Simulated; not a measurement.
# Amorphous SiO: valence band and core levels, part 6 of 7

Wanted: XPS lines and valence band of amorphous SiO, from a random start taken through short hot and cool dynamics.

DFT, LDA, plane-wave PAW, scalar-relativistic; PAW set soft_1.

So far. Step 5 (Dynamics at 300 K): Beyond half the shortest lattice vector, 4.0 Å, g(r) counts periodic images.

### Step 7. Valence states (continued)

The DOS has structure finer than the step of the table below, so its rows give means over 1 eV, whole bins alone (the curve runs from -24.0 to 5.54 eV). Peaks (eV: height): total -20.1: 21.1, -5.7: 18.4, -5.2: 20.6, -4.4: 25.8; O 2p -7.5: 10.0, -5.2: 16.6, -4.4: 21.7, -3.4: 12.0; Si 3p 2.1: 5.30, 2.6: 5.63, 3.3: 5.95, 5.1: 7.28; Si 3s -21.1: 2.59, -11.4: 2.45, -10.8: 3.80, -8.9: 1.89; O 2s -22.0: 4.44, -21.6: 4.47, -21.0: 10.7, -20.1: 16.2.

Table of DOS by E, zero at the valence-band maximum; means over each step; values in states/eV/cell:

| E (eV) | total | O 2p | Si 3p | Si 3s | O 2s |
| --- | --- | --- | --- | --- | --- |
| -23 | 3.4e-5 | 0 | 0 | 6.2e-6 | 2.2e-5 |
| -22 | 3.23 | 0.0514 | 0.398 | 0.653 | 2.09 |
| -21 | 11.4 | 0.202 | 1.56 | 1.72 | 7.82 |
| -20 | 14.6 | 0.181 | 2.60 | 0.557 | 11.2 |
| -19 | 0.722 | 0.00678 | 0.125 | 0.0114 | 0.574 |
| -18 | 0 | 0 | 0 | 0 | 0 |
| -17 | 0 | 0 | 0 | 0 | 0 |
| -16 | 0 | 0 | 0 | 0 | 0 |
| -15 | 0 | 0 | 0 | 0 | 0 |
| -14 | 0 | 0 | 0 | 0 | 0 |
| -13 | 0 | 0 | 0 | 0 | 0 |
| -12 | 0.414 | 0.220 | 0.0194 | 0.162 | 0.00703 |
| -11 | 7.72 | 4.06 | 0.567 | 2.79 | 0.223 |
| -10 | 6.87 | 3.44 | 0.958 | 2.12 | 0.272 |
| -9 | 8.17 | 4.70 | 1.58 | 1.55 | 0.246 |
| -8 | 10.7 | 7.19 | 2.37 | 0.803 | 0.174 |
| -7 | 9.76 | 5.82 | 2.84 | 0.730 | 0.259 |
| -6 | 14.5 | 10.3 | 2.79 | 0.695 | 0.447 |
| -5 | 18.1 | 14.7 | 2.01 | 0.670 | 0.394 |
| -4 | 19.5 | 15.7 | 2.20 | 0.980 | 0.269 |
| -3 | 10.1 | 6.35 | 2.24 | 1.22 | 0.118 |
| -2 | 6.90 | 1.75 | 3.60 | 1.25 | 0.0938 |
| -1 | 4.67 | 1.11 | 2.75 | 0.609 | 0.0413 |
| 0 | 2.61 | 0.431 | 1.65 | 0.395 | 0.0296 |
| 1 | 3.24 | 0.384 | 2.28 | 0.262 | 0.107 |
| 2 | 6.90 | 0.709 | 4.24 | 0.783 | 0.405 |
| 3 | 9.34 | 0.828 | 5.31 | 1.18 | 0.577 |
| 4 | 10.5 | 0.849 | 5.54 | 1.47 | 0.609 |
| 5 | 11.6 | 0.933 | 5.60 | 1.44 | 0.583 |

Simulated valence spectra by photon energy, shown to 13 eV, since a deeper line would dwarf them at some energies; the 100 % can be that line's tail at the edge; this run's widths, added to any smearing of the DOS itself: Gaussian 0.2 eV, Lorentzian 0.2 eV. Intensity against binding energy, zero at the valence-band maximum; values in % of the maximum within 13 eV:

| binding energy (eV) | 21.2 eV | 60 eV | 1486.7 eV | 5414.7 eV |
| --- | --- | --- | --- | --- |
| -1.0 | 0.497 | 0.559 | 1.29 | 1.01 |
| -0.5 | 0.803 | 0.953 | 2.77 | 2.23 |
| 0.0 | 3.51 | 4.75 | 20.4 | 17.1 |
| 0.5 | 6.25 | 7.60 | 20.6 | 14.9 |
| 1.0 | 7.55 | 9.29 | 29.4 | 23.4 |
| 1.5 | 10.4 | 12.7 | 44.9 | 38.9 |
| 2.0 | 13.4 | 16.1 | 52.3 | 44.0 |
| 2.5 | 12.3 | 13.7 | 36.0 | 31.5 |
| 3.0 | 35.2 | 36.6 | 54.5 | 42.2 |
| 3.5 | 56.0 | 56.9 | 63.2 | 44.0 |
| 4.0 | 81.9 | 82.3 | 73.3 | 44.7 |
| 4.5 | 96.0 | 96.0 | 75.6 | 41.1 |
| 5.0 | 77.9 | 78.4 | 69.1 | 39.7 |
| 5.5 | 67.8 | 69.1 | 72.4 | 44.6 |
| 6.0 | 58.7 | 60.4 | 68.5 | 42.8 |
| 6.5 | 33.1 | 34.6 | 48.1 | 33.0 |
| 7.0 | 28.7 | 30.3 | 45.9 | 32.2 |
| 7.5 | 46.1 | 47.6 | 54.8 | 34.6 |
| 8.0 | 39.7 | 40.9 | 50.2 | 34.7 |
| 8.5 | 28.9 | 30.3 | 50.7 | 40.6 |
| 9.0 | 25.4 | 27.1 | 59.8 | 52.7 |
| 9.5 | 22.3 | 24.1 | 62.4 | 57.6 |
| 10.0 | 17.7 | 19.7 | 67.6 | 66.0 |
| 10.5 | 24.9 | 27.6 | 92.5 | 91.8 |
| 11.0 | 19.4 | 23.3 | 80.2 | 81.3 |
| 11.5 | - | 11.9 | 40.3 | 41.3 |
| 12.0 | - | 1.80 | 5.78 | 5.65 |
| 12.5 | - | 0.880 | 2.77 | 2.57 |

Maxima picked by a test of local sharpness, so broad peaks and shoulders can be missing; peaks within 0.45 eV of a curve's cut are left out. Valence peaks, by row, the first 40 of 44 rows:

| photon energy (eV) | binding energy (eV) | height (% of the maximum within 13 eV) | main shell | its share (%) |
| --- | --- | --- | --- | --- |
| 21.2 | 10.68 | 26.93 | O 2p | 95.5 |
| 21.2 | 8.733 | 30.01 | O 2p | 96.55 |
| 21.2 | 7.533 | 46.91 | O 2p | 97.55 |
| 21.2 | 6.783 | 34.56 | O 2p | 96.55 |
| 21.2 | 5.083 | 78.87 | O 2p | 98.94 |
| 21.2 | 4.383 | 100 | O 2p | 99.11 |
| 21.2 | 2.033 | 13.54 | O 2p | 88.53 |
| 60 | 21.98 | 9.299 | O 2s | 82.57 |
| 60 | 20.03 | 36.13 | O 2s | 89.26 |
| 60 | 10.68 | 29.9 | O 2p | 85.15 |
| 60 | 8.733 | 31.85 | O 2p | 88.82 |
| 60 | 7.533 | 48.38 | O 2p | 92.27 |
| 60 | 6.783 | 36.7 | O 2p | 88.69 |
| 60 | 5.083 | 79.55 | O 2p | 95.67 |
| 60 | 4.383 | 100 | O 2p | 96.65 |
| 60 | 2.033 | 16.24 | O 2p | 71.97 |
| 1487 | 21.98 | 142 | O 2s | 85.19 |
| 1487 | 20.88 | 415.1 | O 2s | 88.17 |
| 1487 | 20.03 | 531.8 | O 2s | 95.56 |
| 1487 | 10.68 | 100 | Si 3s | 74.18 |
| 1487 | 9.383 | 62.68 | Si 3s | 62.37 |
| 1487 | 8.833 | 64.32 | Si 3s | 57.45 |
| 1487 | 7.533 | 55.27 | Si 3s | 32.22 |
| 1487 | 6.783 | 58.7 | Si 3s | 37.12 |
| 1487 | 5.683 | 74.62 | O 2p | 34.38 |
| 1487 | 5.183 | 73.86 | O 2p | 40.14 |
| 1487 | 4.333 | 79.11 | O 2p | 48.46 |
| 1487 | 3.383 | 64.42 | Si 3s | 43.99 |
| 1487 | 2.033 | 52.54 | Si 3s | 58.15 |
| 1487 | 0.1828 | 28.02 | Si 3s | 55.97 |
| 5415 | 21.98 | 116.2 | O 2s | 80.32 |
| 5415 | 20.93 | 334.5 | O 2s | 83.8 |
| 5415 | 20.03 | 411.1 | O 2s | 95.32 |
| 5415 | 10.68 | 100 | Si 3s | 87.13 |
| 5415 | 8.833 | 55.48 | Si 3s | 78.22 |
| 5415 | 7.883 | 35.06 | Si 3s | 66.87 |
| 5415 | 7.533 | 34.93 | Si 3s | 59.87 |
| 5415 | 6.783 | 42 | Si 3s | 60.93 |
| 5415 | 5.683 | 46.05 | Si 3s | 46.32 |
| 5415 | 5.233 | 44.29 | Si 3s | 49.32 |

The intensity has structure finer than the step of the table below, so its rows give means over 1 eV, whole bins alone (the curve runs from -24.0 to 1.44 eV). Peaks (eV: height): Si K-beta -20.1: 65.6, -7.5: 79.5, -1.9: 99.9; Si K-beta, E along x -20.2: 82.1, -7.7: 75.5, -1.9: 95.4; Si K-beta, E along y -20.1: 63.0, -6.8: 91.2, -1.9: 117; Si K-beta, E along z -20.1: 52.9, -5.9: 87.9, -2.0: 87.6, -0.3: 102; Si L2,3 -21.0: 61.9, -10.8: 99.5, -2.9: 36.5, -1.7: 40.0.

Shapes are the site's partial DOS without matrix elements, which overweights lines from ligand s bands. Table of intensity by emission energy less the core level's binding energy, zero at the valence-band maximum; means over each step; 7 of 9 lines; values in % of the unpolarised maximum:

| emission energy less the core level's binding energy (eV) | Si K-beta | Si K-beta, E along x | Si K-beta, E along y | Si K-beta, E along z | Si L2,3 | O K | O K, E along x |
| --- | --- | --- | --- | --- | --- | --- | --- |
| -23 | 2.78 | 3.01 | 2.44 | 2.90 | 0.117 | 0.0561 | 0.0589 |
| -22 | 13.9 | 15.0 | 12.2 | 14.6 | 18.4 | 0.336 | 0.378 |
| -21 | 40.9 | 45.7 | 40.1 | 37.0 | 48.1 | 1.07 | 1.15 |
| -20 | 57.1 | 67.7 | 54.8 | 48.7 | 16.2 | 0.968 | 1.06 |
| -19 | 12.9 | 12.8 | 13.7 | 12.2 | 0.523 | 0.158 | 0.161 |
| -18 | 2.63 | 2.82 | 2.64 | 2.43 | 0.0345 | 0.0913 | 0.0939 |
| -17 | 1.46 | 1.55 | 1.44 | 1.38 | 0.0254 | 0.104 | 0.107 |
| -16 | 1.15 | 1.19 | 1.13 | 1.12 | 0.0250 | 0.129 | 0.133 |
| -15 | 1.13 | 1.14 | 1.11 | 1.13 | 0.0302 | 0.170 | 0.175 |
| -14 | 1.30 | 1.29 | 1.28 | 1.34 | 0.0444 | 0.244 | 0.252 |
| -13 | 1.81 | 1.79 | 1.76 | 1.90 | 0.0874 | 0.418 | 0.431 |
| -12 | 4.21 | 4.23 | 3.95 | 4.45 | 6.41 | 2.70 | 2.52 |
| -11 | 16.7 | 16.5 | 15.4 | 18.2 | 76.3 | 20.0 | 21.0 |
| -10 | 28.9 | 26.8 | 27.0 | 32.8 | 60.9 | 19.4 | 21.8 |
| -9 | 44.0 | 46.9 | 38.1 | 47.0 | 43.3 | 25.3 | 26.7 |
| -8 | 65.6 | 66.5 | 66.8 | 63.4 | 23.3 | 37.8 | 45.2 |
| -7 | 76.1 | 67.1 | 85.8 | 75.5 | 20.4 | 33.0 | 35.9 |
| -6 | 75.7 | 66.7 | 78.0 | 82.6 | 20.1 | 54.6 | 51.5 |
| -5 | 62.2 | 59.0 | 62.5 | 65.1 | 19.3 | 78.5 | 71.7 |
| -4 | 63.1 | 60.5 | 64.5 | 64.4 | 27.8 | 80.5 | 76.7 |
| -3 | 66.2 | 63.0 | 63.4 | 72.3 | 33.7 | 34.3 | 31.5 |
| -2 | 89.8 | 86.0 | 102 | 81.4 | 35.1 | 10.7 | 10.7 |
| -1 | 77.0 | 72.1 | 79.8 | 79.2 | 18.1 | 6.61 | 6.18 |
| 0 | 44.6 | 29.8 | 32.2 | 71.7 | 11.0 | 2.79 | 2.00 |

Window up to 5.5 eV. Shell moments, by row:

| element | shell | occupied states an atom | centre of occupied part (eV) | rms width of occupied part (eV) | centre up to the window's top (eV) | rms width up to the window's top (eV) |
| --- | --- | --- | --- | --- | --- | --- |
| O | 2s | 1.617 | -19.03 | 4.416 | -17.02 | 7.694 |
| O | 2p | 5.084 | -5.949 | 2.638 | -5.502 | 3.27 |
| Si | 3s | 1.128 | -9.419 | 6.235 | -6.316 | 7.806 |
| Si | 3p | 2.017 | -7.173 | 6.319 | -2.519 | 7.133 |

Shapes are the site's partial DOS without matrix elements, which overweights lines from ligand s bands. Emission peaks, by row, the first 40 of 62 rows:

| line | energy (eV) | height (%) |
| --- | --- | --- |
| Si K-beta | -20.08 | 65.75 |
| Si K-beta | -7.483 | 79.69 |
| Si K-beta | -6.783 | 78.18 |
| Si K-beta | -5.933 | 78.79 |
| Si K-beta | -3.033 | 67.75 |
| Si K-beta | -1.883 | 100 |
| Si K-beta, E along x | -20.13 | 82.2 |
| Si K-beta, E along x | -8.633 | 57.02 |
| Si K-beta, E along x | -7.633 | 75.63 |
| Si K-beta, E along x | -6.833 | 67.74 |
| Si K-beta, E along x | -5.983 | 69.16 |
| Si K-beta, E along x | -3.183 | 64.62 |
| Si K-beta, E along x | -1.833 | 95.37 |
| Si K-beta, E along y | -20.03 | 63.22 |
| Si K-beta, E along y | -7.483 | 85.5 |
| Si K-beta, E along y | -6.783 | 91.36 |
| Si K-beta, E along y | -5.983 | 79.55 |
| Si K-beta, E along y | -4.283 | 64.7 |
| Si K-beta, E along y | -3.433 | 65.54 |
| Si K-beta, E along y | -1.883 | 117.4 |
| Si K-beta, E along z | -20.03 | 52.99 |
| Si K-beta, E along z | -8.733 | 52.95 |
| Si K-beta, E along z | -7.433 | 79.73 |
| Si K-beta, E along z | -6.733 | 75.63 |
| Si K-beta, E along z | -5.883 | 88.04 |
| Si K-beta, E along z | -2.933 | 76.44 |
| Si K-beta, E along z | -1.933 | 87.64 |
| Si K-beta, E along z | -0.2828 | 102.7 |
| Si L2,3 | -20.98 | 62.81 |
| Si L2,3 | -10.73 | 100 |
| Si L2,3 | -9.383 | 47.61 |
| Si L2,3 | -8.833 | 47.38 |
| Si L2,3 | -3.333 | 35.68 |
| Si L2,3 | -2.833 | 36.59 |
| Si L2,3 | -2.033 | 39.27 |
| Si L2,3 | -1.633 | 40.05 |
| O K | -10.68 | 26.3 |
| O K | -8.683 | 28.92 |
| O K | -7.583 | 46.1 |
| O K | -6.733 | 32.56 |

Broadened DOS, unweighted empty DOS against E, zero at the valence-band maximum; read off at these points:

E (eV), broadened DOS, unweighted empty DOS (states/eV/cell) and a bar:
```
    -0.96        0.0 
    -0.66        0.0 
    -0.36        0.0 
    -0.16        0.0 
     0.04        0.0 
     0.14        0.0 
     0.44        0.2 
     0.74        1.6 ####
     1.04        4.1 ##########
     1.24        4.8 ############
     1.54        5.3 #############
     1.84        6.6 ################
     2.14        7.6 ###################
     2.44        8.0 ####################
     2.74        8.6 #####################
     2.94        9.0 ######################
     3.24        9.9 #########################
     3.54       10.3 ##########################
     3.84       10.3 ##########################
     4.14       10.5 ##########################
     4.34       10.8 ###########################
     4.64       11.1 ############################
     4.94       12.1 ##############################
```

Valence density in the bc plane at fractional x = 0.646, with atoms of Si and O within 0.2 Å of it. It is the smooth field of the valence electrons, not physical close to the nuclei.

Ten steps, logarithmic in the rise over the least value, from '0' (0.0 e/Å³) to '9' (7.2 e/Å³), each cell a mean:
```
2233455420002578742001
1123577631013699852000
0013578641012589752000
0012467542112467642000
0001355433223344432100
0001333334454432232100
0012333235666432332110
1123444334666433332211
2234444333454333332111
2334443222232212222112
3322343211110001111112
3322333210000000001112
2333343211000000000112
2233333322111100000011
1222333333444210011101
1112233334687531122111
1112333335899743333211
1223344335799743444321
2233444333577542344311
2333344322344432333211
3332233211112334332111
3332344210012456532111
```
Columns run along b (8.0 Å), rows up along c (8.0 Å). Atoms in or near the plane, at fractional coordinates: Si at (0.14, 0.48), Si at (0.70, 0.71), Si at (0.69, 0.11), Si at (0.17, 0.06), O at (0.52, 0.22), O at (0.69, 0.91).

Electrostatic potential energy in the bc plane at fractional x = 0.646, with atoms of Si and O within 0.2 Å of it. With pseudopotentials it is smooth inside the atoms' cores, unlike the true potential.

Ten even steps from '0' (-35 eV) to '9' (9 eV), each cell a mean:
```
9863356899999720389999
9988622699999600179999
9999721589999710289999
9999853578999853589999
9999852247998731268999
9998720016887402037999
9998720016646404127999
9998751147646610158999
9876776678888865678999
8521378899999988899999
7213048999999999999999
7125148999999999999999
8410168999999999999999
8754688888999999999999
9888887567889999999999
9999885336523899999999
9998885345100477789999
9887777667200331368999
9852257888734302047999
8621216899987214137999
8614505899998401058999
8620116899998753579999
```
Columns run along b (8.0 Å; values clipped at the 3rd and 97th percentile), rows up along c (8.0 Å). Atoms in or near the plane, at fractional coordinates: Si at (0.14, 0.48), Si at (0.70, 0.71), Si at (0.69, 0.11), Si at (0.17, 0.06), O at (0.52, 0.22), O at (0.69, 0.91).

ELF in the bc plane at fractional x = 0.646, with atoms of Si and O within 0.2 Å of it. It is the smooth field of the valence electrons, not physical close to the nuclei.

Values, 12 rows by 16 columns, each cell a mean:
```
0.22 0.20 0.34 0.73 0.77 0.68 0.33 0.03 0.17 0.67 0.73 0.65 0.77 0.36 0.03 0.10
0.03 0.06 0.39 0.73 0.78 0.79 0.40 0.06 0.10 0.53 0.76 0.70 0.72 0.33 0.04 0.02
0.02 0.04 0.19 0.47 0.62 0.49 0.27 0.37 0.35 0.26 0.40 0.50 0.39 0.30 0.16 0.04
0.14 0.26 0.51 0.63 0.46 0.24 0.52 0.76 0.78 0.69 0.21 0.22 0.36 0.59 0.40 0.16
0.50 0.65 0.85 0.96 0.92 0.56 0.40 0.68 0.75 0.53 0.19 0.24 0.38 0.43 0.30 0.30
0.65 0.47 0.51 0.73 0.79 0.45 0.12 0.22 0.32 0.13 0.07 0.11 0.15 0.20 0.28 0.47
0.45 0.30 0.31 0.54 0.77 0.61 0.22 0.04 0.02 0.02 0.01 0.02 0.07 0.16 0.26 0.35
0.22 0.28 0.42 0.75 0.90 0.80 0.37 0.30 0.45 0.40 0.12 0.02 0.04 0.05 0.07 0.11
0.07 0.10 0.19 0.48 0.68 0.39 0.44 0.74 0.73 0.80 0.45 0.12 0.30 0.34 0.17 0.06
0.15 0.27 0.40 0.76 0.90 0.60 0.45 0.76 0.53 0.77 0.55 0.22 0.60 0.62 0.34 0.09
0.22 0.34 0.31 0.65 0.88 0.67 0.20 0.46 0.66 0.63 0.26 0.19 0.35 0.41 0.15 0.07
0.33 0.35 0.20 0.31 0.45 0.30 0.07 0.05 0.13 0.31 0.57 0.60 0.40 0.15 0.04 0.13
```
Columns run along b (8.0 Å), rows up along c (8.0 Å). Atoms in or near the plane, at fractional coordinates: Si at (0.14, 0.48), Si at (0.70, 0.71), Si at (0.69, 0.11), Si at (0.17, 0.06), O at (0.52, 0.22), O at (0.69, 0.91).

The spectra weight each projected shell by its atomic cross section (Dirac–Hartree–Slater) and angular factor, for unpolarised light with the analyser at 90° from the beam. Broadening, on top of any smearing of the DOS itself: a Gaussian of 0.2 eV and a Lorentzian of 0.2 eV plus 0 times the binding energy (full widths), Fermi edge at 300 K. Curves are cut 10 eV under the photon energy, above any shell that the free atom's threshold puts out of reach, or at the lower edge of the window: 11.2 eV at 21.2 eV, 24 eV at 60 eV, 24 eV at 1486.7 eV and 24 eV at 5414.7 eV. Dipole terms alone, which is rough above 3 keV; no background, satellites or final-state effects.

How the area divides among the shells (%):

| shell | 21.2 eV | 60 eV | 1486.7 eV | 5414.7 eV |
| --- | --- | --- | --- | --- |
| O 2s | 0.0 | 12.7 | 60.5 | 59.3 |
| O 2p | 97.2 | 79.5 | 9.6 | 2.4 |
| Si 3s | 1.0 | 3.2 | 24.0 | 35.9 |
| Si 3p | 1.8 | 4.6 | 5.9 | 2.4 |

The largest force component on a free atom is 0.043 eV/Å, a little over the usual target of 0.03 eV/Å.

Wall times in the study that this comes from, which may hold more runs than are used here (LDA, 30 atoms), all on 8 threads of Intel Xeon 6975P-C (Granite Rapids), shared host:

| run | formula | k-mesh | cutoff | runs | wall time |
| --- | --- | --- | --- | --- | --- |
| dynamics of 495 steps | SiO | 1×1×1 | 320 eV | 1 | 4.2 min |
| dynamics of 396 steps | SiO | 1×1×1 | 320 eV | 1 | 3.5 min |
| dynamics of 264 steps | SiO | 1×1×1 | 320 eV | 1 | 2 min |
| relaxation of atoms | SiO | 2×2×2 | 420 eV | 1 | 32 s |
| SCF and DOS | SiO | 2×2×2 | 420 eV | 1 | 6.4 s |
| SCF | Si14PO15 | 2×2×2 | 420 eV | 3 | 5.6 to 6.2 s each |
| SCF | Si15O14F | 2×2×2 | 420 eV | 3 | 5.6 to 7 s each |

(Part 6 of 7 ends here.)

[Logs are printed without paths, hosts, clocks, repeated set-up lines and the standing remarks that a program may print on its own settings, such as how far it seeks lower states.]

[Hosts, paths, dates, database ids (printed as entryN), source tags and the programs' standing remarks are cut or masked in the printed files.]

[Maps of the electrostatic potential energy from the program leave out the sawtooth potential of an applied field or a dipole correction, so their vacuum need not be flat; work functions include it.]
